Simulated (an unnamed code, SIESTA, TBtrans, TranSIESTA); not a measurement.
# Os chain with an N atom bridging one bond: electron transport, part 3 of 4

Aim: how much does the transmission of Os chain with an N atom bridging one bond hang on the level of theory, and what does each level cost? The current runs along the third cell vector; the first and last atoms are layers of the leads.

SIESTA 5.4.2, TranSIESTA 5.4.2, TBtrans 5.4.2 and the unnamed code; PBE, numerical atomic orbitals (DZP), PseudoDojo norm-conserving files converted to PSML; other levels are named step by step (the session's first sound run).

So far, transmission at the Fermi level: step 4 (transmission at zero bias, case PBE, DZP) 4.67; step 5 (unnamed code, PBE, case plane waves) 4.79. Also open channels of the lead: step 4 6.00.

## Step 6: Self-consistent junction, 0 V, case basis TZP, energy shift 0.002 Ry

This step: PBE, numerical atomic orbitals (TZP), PseudoDojo norm-conserving files converted to PSML; open system by non-equilibrium Green functions (TranSIESTA 5.4.2).

Changed here: basis TZP, energy shift 0.002 Ry. A smaller basis is cheaper as a rule and a larger one more complete; the conductance shows what that is worth. The electrode was run again at this level first.

File DEV.fdf:

```
SystemLabel DEV
NumberOfAtoms 13
NumberOfSpecies 2
%block ChemicalSpeciesLabel
  1 76 Os
  2 7 N
%endblock ChemicalSpeciesLabel
LatticeConstant 1.0 Ang
%block LatticeVectors
  9.000000 0.000000 0.000000
  0.000000 9.000000 0.000000
  0.000000 0.000000 27.560000
%endblock LatticeVectors
AtomicCoordinatesFormat Ang
%block AtomicCoordinatesAndAtomicSpecies
  4.500000 4.500000 1.140000 1
  4.500000 4.500000 3.420000 1
  4.500000 4.500000 5.700000 1
  4.500000 4.500000 7.980000 1
  4.500000 4.500000 10.260000 1
  4.500000 4.500000 12.540000 1
  5.698314 4.500000 13.780000 2
  4.500000 4.500000 15.020000 1
  4.500000 4.500000 17.300000 1
  4.500000 4.500000 19.580000 1
  4.500000 4.500000 21.860000 1
  4.500000 4.500000 24.140000 1
  4.500000 4.500000 26.420000 1
%endblock AtomicCoordinatesAndAtomicSpecies
XC.Functional GGA
XC.Authors PBE
PAO.BasisSize TZP
PAO.EnergyShift 0.002 Ry
PAO.SplitNorm 0.15
Mesh.Cutoff 300 Ry
ElectronicTemperature 300 K
Spin non-polarized
MaxSCFIterations 200
SCF.MustConverge true
SCF.DM.Tolerance 0.002
SCF.H.Tolerance 0.03 eV
TS.SCF.DM.Tolerance 0.0001
TS.SCF.H.Tolerance 2.205e-04 Ry
SCF.Mixer.Method Pulay
SCF.Mixer.Weight 0.1
SCF.Mixer.History 10
WriteMullikenPop 1
%block kgrid.MonkhorstPack
  1 0 0 0.0
  0 1 0 0.0
  0 0 6 0.0
%endblock kgrid.MonkhorstPack
%block TS.Elecs
  Left
  Right
%endblock TS.Elecs
%block TS.Elec.Left
  HS ELEC.TSHS
  DM-init bulk
  chemical-potential Left
  semi-inf-direction -A3
  electrode-position 1
  bulk true
  Eta 0.0001 eV
  Out-of-core true
  tbt.Out-of-core false
%endblock TS.Elec.Left
%block TS.Elec.Right
  HS ELEC.TSHS
  DM-init bulk
  chemical-potential Right
  semi-inf-direction +A3
  electrode-position end -1
  bulk true
  Eta 0.0001 eV
  Out-of-core true
  tbt.Out-of-core false
%endblock TS.Elec.Right
%block TS.ChemPots
  Left
  Right
%endblock TS.ChemPots
%block TS.ChemPot.Left
  mu V/2
  contour.eq
    begin
      C-Left
      T-Left
    end
%endblock TS.ChemPot.Left
%block TS.Contour.C-Left
  part circle
  from -110.0 eV + V/2 to -10 kT + V/2
  points 40
  method g-legendre
%endblock TS.Contour.C-Left
%block TS.Contour.T-Left
  part tail
  from prev to inf
  points 10
  method g-fermi
%endblock TS.Contour.T-Left
%block TS.ChemPot.Right
  mu -V/2
  contour.eq
    begin
      C-Right
      T-Right
    end
%endblock TS.ChemPot.Right
%block TS.Contour.C-Right
  part circle
  from -110.0 eV - V/2 to -10 kT - V/2
  points 40
  method g-legendre
%endblock TS.Contour.C-Right
%block TS.Contour.T-Right
  part tail
  from prev to inf
  points 10
  method g-fermi
%endblock TS.Contour.T-Right
TS.Elecs.Neglect.Principal true
TS.Contours.Eq.Pole 2.5 eV
%block TS.Contours.nEq
  neq
%endblock TS.Contours.nEq
%block TS.Contour.nEq.neq
  part line
  from -|V|/2 - 5 kT to |V|/2 + 5 kT
  delta 0.02 eV
  method mid-rule
%endblock TS.Contour.nEq.neq
SaveElectrostaticPotential true
DM.UseSaveDM true
SolutionMethod transiesta
TS.Voltage 0 eV
TS.SCF.dQ.Converge false
TS.Contours.nEq.Eta 0.005 eV
```

The run is started by

```
$ OMP_NUM_THREADS=1 mpirun -n 2 siesta DEV.fdf > long.scf0.out
```

What it wrote:

```text
[...]
initatomlists: Number of atoms, orbitals, and projectors:     13   317   392
siesta: k-grid: Number of k-points = 4
ts: Voltage                                         =    0.0000 Volts
Attempting to read DM, EDM from TSDE file... Failed...
Attempting to read DM from file... Failed...
InitMesh: MESH = 96 x 96 x 288 = 2654208
[...]
iscf     Eharris(eV)        E_KS(eV)     FreeEng(eV)     dDmax    Ef(eV) dHmax(eV)
[...]
ts-scf:   11   -40584.298867   -40584.412206   -40584.412206  0.000965 -5.189352  0.005332
[...]
ts-q:    67.798    62.777     1.214    62.777     1.214  0.364E-02
ts-scf:   14   -40584.417411   -40584.422998   -40584.422998  0.000090 -5.189352  0.000878
[...]
SCF Convergence by DM+H criterion
max |DM_out - DM_in|         :     0.0000904996
max |H_out - H_in|      (eV) :     0.0008780993
     Q(TS) - Q(dev)          :     0.0036397756
SCF cycle converged after 14 iterations
Total charge                  [Q]  :    197.00364
Excess charge                [dQ]  :  3.63978E-03
siesta:         Total =  -33256.303050
siesta:         Fermi =      -5.189352
dhscf: Vacuum level (max, mean) =    0.186339    0.033388 eV
Job completed
```

The open region is not held to a fixed charge; it ends 0.0036 electron over neutrality, which is small. The largest force on an atom between the electrode layers and over 3 Å from them is 7.2 eV/Å, so this geometry lies far from its minimum at this level.

## Step 7: T(E) at 0 V, case basis TZP, energy shift 0.002 Ry

This step: PBE, numerical atomic orbitals (TZP), PseudoDojo norm-conserving files converted to PSML; open system by non-equilibrium Green functions (TBtrans 5.4.2).

File TBT.fdf:

```
TS.Voltage 0 eV
%block TBT.k
  1 0 0 0.0
  0 1 0 0.0
  0 0 1 0.0
%endblock TBT.k
%block TBT.Contour.line
  from -2.0125 eV to 2.0125 eV
  delta 0.025 eV
  method mid-rule
%endblock TBT.Contour.line
TBT.T.Bulk true
TBT.DOS.Gf true
TBT.T.Eig 3
TBT.Elecs.Eta 0.0001 eV
TBT.DOS.A true
TBT.Current.Orb true
%include DEV.fdf
```

The run is started by

```
$ OMP_NUM_THREADS=1 mpirun -n 2 tbtrans TBT.fdf > long.tbt0.out
```

What it wrote:

```text
[set-up: chosen lines alone; mixer, timer, moment and ruler lines and repeats of a warning are left out throughout]
                           *  WELCOME TO TBtrans  *
reinit: Reading from file TBT.fdf
reinit: System Label: DEV
tbt: Number of transport k-points = 1
tbt: Electronic temperature (reference)             =  300.0000 K
tbt: No applied bias
tbt:           >> Electrodes <<
tbt: >> Left
tbt:   Chemical shift                               =    0.000000 eV
tbt:   Electronic temperature                       =  300.000000 K
[...]
tbt:   Chemical shift                               =    0.000000 eV
tbt:   Electronic temperature                       =  300.000000 K
tbt:   Electrode self-energy imaginary Eta          =  0.1000E-03 eV
ts:              >> TBtrans contour <<
 Left principal cell is perfect!
 Right principal cell is perfect!
Region (5): [A]-device
  [ 5 -- 9 ]
  [ 1 -- 4 ]
  [ 5 -- 9 ]
  [ 10 -- 13 ]
  [ 5 -- 9 ]
Region (2): [TRI] device region
tbt: Estimated file size of DEV.TBT.nc: 8.235 MB
[...]
Currents (ensure entire Fermi function window):
Left -> Right, V [V] / I [A]:  0.00000     V /  0.00000     A
Left -> Right, V [V] / P [W]:  0.00000     V /  0.00000     W
```

One spin. Table of transmission by energy, zero at the Fermi level:

| energy (eV) | transmission |
| --- | --- |
| -2.000 | 1.94 |
| -1.800 | 2.22 |
| -1.600 | 2.56 |
| -1.400 | 3.07 |
| -1.200 | 4.29 |
| -1.000 | 4.85 |
| -0.800 | 5.05 |
| -0.675 | 5.07 |
| -0.600 | 5.06 |
| -0.400 | 4.99 |
| -0.200 | 4.87 |
| 0.000 | 4.67 |
| 0.200 | 4.33 |
| 0.400 | 3.23 |
| 0.600 | 2.78 |
| 0.800 | 2.78 |
| 1.000 | 2.70 |
| 1.200 | 2.53 |
| 1.400 | 2.09 |
| 1.600 | 1.84 |
| 1.800 | 1.61 |
| 2.000 | 1.41 |

The conductance is 4.67 G0, within 0.5 % of that of the case PBE, DZP. The largest eigenchannels at the Fermi level pass 1.00, 0.94 and 0.93; of T(E_F) = 4.67, 1.8 runs in channels that were not listed.

## Step 8: Self-consistent junction, 0 V, case basis DZ

This step: PBE, numerical atomic orbitals (DZ), PseudoDojo norm-conserving files converted to PSML; open system by non-equilibrium Green functions (TranSIESTA 5.4.2).

Changed here: basis DZ. A smaller basis is cheaper as a rule and a larger one more complete; the conductance shows what that is worth. The electrode was run again at this level first.

Changes to DEV.fdf since step 6:

```diff
@@ -31,4 +31,4 @@
 XC.Authors PBE
-PAO.BasisSize TZP
-PAO.EnergyShift 0.002 Ry
+PAO.BasisSize DZ
+PAO.EnergyShift 0.01 Ry
 PAO.SplitNorm 0.15
```

The run is started by

```
$ OMP_NUM_THREADS=1 mpirun -n 2 siesta DEV.fdf > dz.scf0.out
```

What it wrote:

```text
[...]
initatomlists: Number of atoms, orbitals, and projectors:     13   200   392
siesta: k-grid: Number of k-points = 4
ts: Voltage                                         =    0.0000 Volts
Attempting to read DM, EDM from TSDE file... Failed...
Attempting to read DM from file... Failed...
InitMesh: MESH = 96 x 96 x 288 = 2654208
[...]
iscf     Eharris(eV)        E_KS(eV)     FreeEng(eV)     dDmax    Ef(eV) dHmax(eV)
[...]
ts-scf:   10   -40635.637922   -40635.582836   -40635.582836  0.006873 -3.708628  0.030511
[...]
ts-q:    68.489    63.414     0.553    63.414     0.553  0.900E-02
ts-scf:   13   -40635.568608   -40635.569093   -40635.569093  0.000079 -3.708628  0.000274
[...]
SCF Convergence by DM+H criterion
max |DM_out - DM_in|         :     0.0000794638
max |H_out - H_in|      (eV) :     0.0002736768
     Q(TS) - Q(dev)          :     0.0090023754
SCF cycle converged after 13 iterations
Total charge                  [Q]  :    197.00900
Excess charge                [dQ]  :  9.00238E-03
siesta:         Total =  -33227.420349
siesta:         Fermi =      -3.708628
dhscf: Vacuum level (max, mean) =    0.637712    0.081113 eV
Job completed
```

The open region is not held to a fixed charge; it ends 0.009 electron over neutrality, which is small. The largest force on an atom between the electrode layers and over 3 Å from them is 7.4 eV/Å, so this geometry lies far from its minimum at this level.

## Step 9: T(E) at 0 V, case basis DZ

This step: PBE, numerical atomic orbitals (DZ), PseudoDojo norm-conserving files converted to PSML; open system by non-equilibrium Green functions (TBtrans 5.4.2).

TBT.fdf is that of step 7.

The run is started by

```
$ OMP_NUM_THREADS=1 mpirun -n 2 tbtrans TBT.fdf > dz.tbt0.out
```

What it wrote:

```text
[set-up: chosen lines alone; mixer, timer, moment and ruler lines and repeats of a warning are left out throughout]
                           *  WELCOME TO TBtrans  *
reinit: Reading from file TBT.fdf
reinit: System Label: DEV
tbt: Number of transport k-points = 1
tbt: Electronic temperature (reference)             =  300.0000 K
tbt: No applied bias
tbt:           >> Electrodes <<
tbt: >> Left
tbt:   Chemical shift                               =    0.000000 eV
tbt:   Electronic temperature                       =  300.000000 K
[...]
tbt:   Chemical shift                               =    0.000000 eV
tbt:   Electronic temperature                       =  300.000000 K
tbt:   Electrode self-energy imaginary Eta          =  0.1000E-03 eV
ts:              >> TBtrans contour <<
 Left principal cell is perfect!
 Right principal cell is perfect!
Region (5): [A]-device
  [ 5 -- 9 ]
  [ 1 -- 4 ]
  [ 5 -- 8 ]
  [ 10 -- 13 ]
  [ 6 -- 9 ]
Region (3): [TRI] device region
tbt: Estimated file size of DEV.TBT.nc: 3.064 MB
[...]
Currents (ensure entire Fermi function window):
Left -> Right, V [V] / I [A]:  0.00000     V /  0.00000     A
Left -> Right, V [V] / P [W]:  0.00000     V /  0.00000     W
```

One spin. Transmission against energy, zero at the Fermi level:

```csv
energy (eV),transmission
-2.000,2.23
-1.800,2.51
-1.600,2.84
-1.400,3.29
-1.200,4.48
-1.000,4.87
-0.875,4.91
-0.800,4.90
-0.600,4.85
-0.400,4.78
-0.200,4.69
0.000,4.55
0.200,4.26
0.400,2.82
0.600,2.85
0.800,2.83
1.000,2.73
1.200,2.41
1.400,2.26
1.600,2.14
1.800,2.05
2.000,1.97
```

The conductance is 4.55 G0, 2.5 % under that of the case PBE, DZP. The largest eigenchannels at the Fermi level pass 0.97, 0.97 and 0.91; of T(E_F) = 4.55, 1.7 runs in channels that were not listed.

## Step 10: Self-consistent junction, 0 V, case basis SZ

This step: PBE, numerical atomic orbitals (SZ), PseudoDojo norm-conserving files converted to PSML; open system by non-equilibrium Green functions (TranSIESTA 5.4.2).

Changed here: basis SZ. A smaller basis is cheaper as a rule and a larger one more complete; the conductance shows what that is worth. The electrode was run again at this level first.

Changes to DEV.fdf since step 8:

```diff
@@ -31,3 +31,3 @@
 XC.Authors PBE
-PAO.BasisSize DZ
+PAO.BasisSize SZ
 PAO.EnergyShift 0.01 Ry
```

The run is started by

```
$ OMP_NUM_THREADS=1 mpirun -n 2 siesta DEV.fdf > sz.scf0.out
```

What it wrote:

```text
[...]
initatomlists: Number of atoms, orbitals, and projectors:     13   124   392
siesta: k-grid: Number of k-points = 4
ts: Voltage                                         =    0.0000 Volts
Attempting to read DM, EDM from TSDE file... Failed...
Attempting to read DM from file... Failed...
InitMesh: MESH = 96 x 96 x 288 = 2654208
[...]
iscf     Eharris(eV)        E_KS(eV)     FreeEng(eV)     dDmax    Ef(eV) dHmax(eV)
[...]
ts-scf:   10   -40843.503745   -40843.499837   -40843.499837  0.000922 -1.203906  0.027781
[...]
ts-q:    68.540    63.471     0.512    63.471     0.512  0.358E-01
ts-scf:   13   -40843.503764   -40843.504045   -40843.504045  0.000100 -1.203906  0.000027
[...]
SCF Convergence by DM+H criterion
max |DM_out - DM_in|         :     0.0000997635
max |H_out - H_in|      (eV) :     0.0000266352
     Q(TS) - Q(dev)          :     0.0358051478
SCF cycle converged after 13 iterations
Total charge                  [Q]  :    197.03581
Excess charge                [dQ]  :  3.58051E-02
siesta:         Total =  -33208.896759
siesta:         Fermi =      -1.203906
dhscf: Vacuum level (max, mean) =    1.101868    0.095734 eV
Job completed
```

The open region is not held to a fixed charge; it ends 0.036 electron over neutrality, which can shift levels. The largest force on an atom between the electrode layers and over 3 Å from them is 10 eV/Å, so this geometry lies far from its minimum at this level.

## Step 11: T(E) at 0 V, case basis SZ

This step: PBE, numerical atomic orbitals (SZ), PseudoDojo norm-conserving files converted to PSML; open system by non-equilibrium Green functions (TBtrans 5.4.2).

TBT.fdf is that of step 9.

The run is started by

```
$ OMP_NUM_THREADS=1 mpirun -n 2 tbtrans TBT.fdf > sz.tbt0.out
```

What it wrote:

```text
[set-up: chosen lines alone; mixer, timer, moment and ruler lines and repeats of a warning are left out throughout]
                           *  WELCOME TO TBtrans  *
reinit: Reading from file TBT.fdf
reinit: System Label: DEV
tbt: Number of transport k-points = 1
tbt: Electronic temperature (reference)             =  300.0000 K
tbt: No applied bias
tbt:           >> Electrodes <<
tbt: >> Left
tbt:   Chemical shift                               =    0.000000 eV
tbt:   Electronic temperature                       =  300.000000 K
[...]
tbt:   Chemical shift                               =    0.000000 eV
tbt:   Electronic temperature                       =  300.000000 K
tbt:   Electrode self-energy imaginary Eta          =  0.1000E-03 eV
ts:              >> TBtrans contour <<
 Left principal cell is perfect!
 Right principal cell is perfect!
Region (5): [A]-device
  [ 5 -- 9 ]
  [ 1 -- 4 ]
  [ 5 -- 8 ]
  [ 10 -- 13 ]
  [ 6 -- 9 ]
Region (3): [TRI] device region
tbt: Estimated file size of DEV.TBT.nc: 1.185 MB
[...]
Currents (ensure entire Fermi function window):
Left -> Right, V [V] / I [A]:  0.00000     V /  0.00000     A
Left -> Right, V [V] / P [W]:  0.00000     V /  0.00000     W
```

One spin. Transmission against energy, zero at the Fermi level:

energy (eV), transmission and a bar from the least value:
```
   -2.000       2.39 ####
   -1.900       2.51 ######
   -1.800       2.64 #######
   -1.700       2.78 ########
   -1.600       2.94 ##########
   -1.500       3.13 ############
   -1.400       3.73 ###################
   -1.300       4.33 #########################
   -1.200       4.65 ############################
   -1.100       4.77 ##############################
   -1.000       4.80 ##############################
   -0.900       4.79 ##############################
   -0.800       4.77 ##############################
   -0.700       4.74 #############################
   -0.600       4.72 #############################
   -0.500       4.69 #############################
   -0.400       4.66 ############################
   -0.300       4.62 ############################
   -0.200       4.58 ############################
   -0.100       4.52 ###########################
    0.000       4.44 ##########################
    0.100       4.34 #########################
    0.200       4.16 #######################
    0.300       3.79 ###################
    0.400       2.85 #########
    0.500       2.84 #########
    0.600       2.82 #########
    0.700       2.80 #########
    0.800       2.78 ########
    0.900       2.74 ########
    1.000       2.60 ######
    1.100       2.52 ######
    1.200       2.46 #####
    1.300       2.39 ####
    1.400       2.34 ####
    1.500       2.28 ###
    1.600       2.23 ##
    1.700       2.17 ##
    1.800       2.12 #
    1.900       2.06 #
    2.000       2.00
```

The conductance is 4.44 G0, 4.8 % under that of the case PBE, DZP. The largest eigenchannels at the Fermi level pass 1.00, 0.96 and 0.88; of T(E_F) = 4.44, 1.6 runs in channels that were not listed. By hand: Mott's formula S = −(π²k²T/3e) d ln T/dE has the factor 7.33 µV/K × eV at 300 K; T(−0.05 eV) = 4.485 and T(+0.05 eV) = 4.396 give a slope of -0.201 per eV and S ≈ 1.47 µV/K, against 1.51 from the full integral.

## Step 12: The junction at zero bias, case energy shift 0.02 Ry

This step: PBE, numerical atomic orbitals (DZP), PseudoDojo norm-conserving files converted to PSML; open system by non-equilibrium Green functions (TranSIESTA 5.4.2).

Changed here: energy shift 0.02 Ry. The energy shift sets how far the orbitals reach: a smaller one gives longer tails, which matter for tunnelling. The electrode was run again at this level first.

Changes to DEV.fdf since step 10:

```diff
@@ -31,4 +31,4 @@
 XC.Authors PBE
-PAO.BasisSize SZ
-PAO.EnergyShift 0.01 Ry
+PAO.BasisSize DZP
+PAO.EnergyShift 0.02 Ry
 PAO.SplitNorm 0.15
```

The run is started by

```
$ OMP_NUM_THREADS=1 mpirun -n 2 siesta DEV.fdf > short.scf0.out
```

What it wrote:

```text
[...]
initatomlists: Number of atoms, orbitals, and projectors:     13   241   392
siesta: k-grid: Number of k-points = 4
ts: Voltage                                         =    0.0000 Volts
Attempting to read DM, EDM from TSDE file... Failed...
Attempting to read DM from file... Failed...
InitMesh: MESH = 96 x 96 x 288 = 2654208
[...]
iscf     Eharris(eV)        E_KS(eV)     FreeEng(eV)     dDmax    Ef(eV) dHmax(eV)
[...]
ts-scf:   10   -40593.645594   -40593.555100   -40593.555100  0.003800 -3.417936  0.077994
[...]
ts-q:    67.983    62.976     1.027    62.976     1.027  0.140E-01
ts-scf:   13   -40593.524074   -40593.523699   -40593.523699  0.000034 -3.417936  0.001658
[...]
SCF Convergence by DM+H criterion
max |DM_out - DM_in|         :     0.0000341364
max |H_out - H_in|      (eV) :     0.0016584748
     Q(TS) - Q(dev)          :     0.0139831481
SCF cycle converged after 13 iterations
Total charge                  [Q]  :    197.01398
Excess charge                [dQ]  :  1.39831E-02
siesta:         Total =  -33220.732802
siesta:         Fermi =      -3.417936
dhscf: Vacuum level (max, mean) =    0.540753    0.097316 eV
Job completed
```

The open region is not held to a fixed charge; it ends 0.014 electron over neutrality, which is small. The largest force on an atom between the electrode layers and over 3 Å from them is 6.8 eV/Å, so this geometry lies far from its minimum at this level.

(Continued in part 4 of 4.)

[Logs are printed without paths, hosts, clocks, repeated set-up lines and the standing remarks that a program may print on its own settings, such as how far it seeks lower states.]

[Hosts, paths, dates, database ids (printed as entryN), source tags and the programs' standing remarks are cut or masked in the printed files.]

[The hand estimate by Mott's formula is printed only where it lies within 25 % of the full integral.]
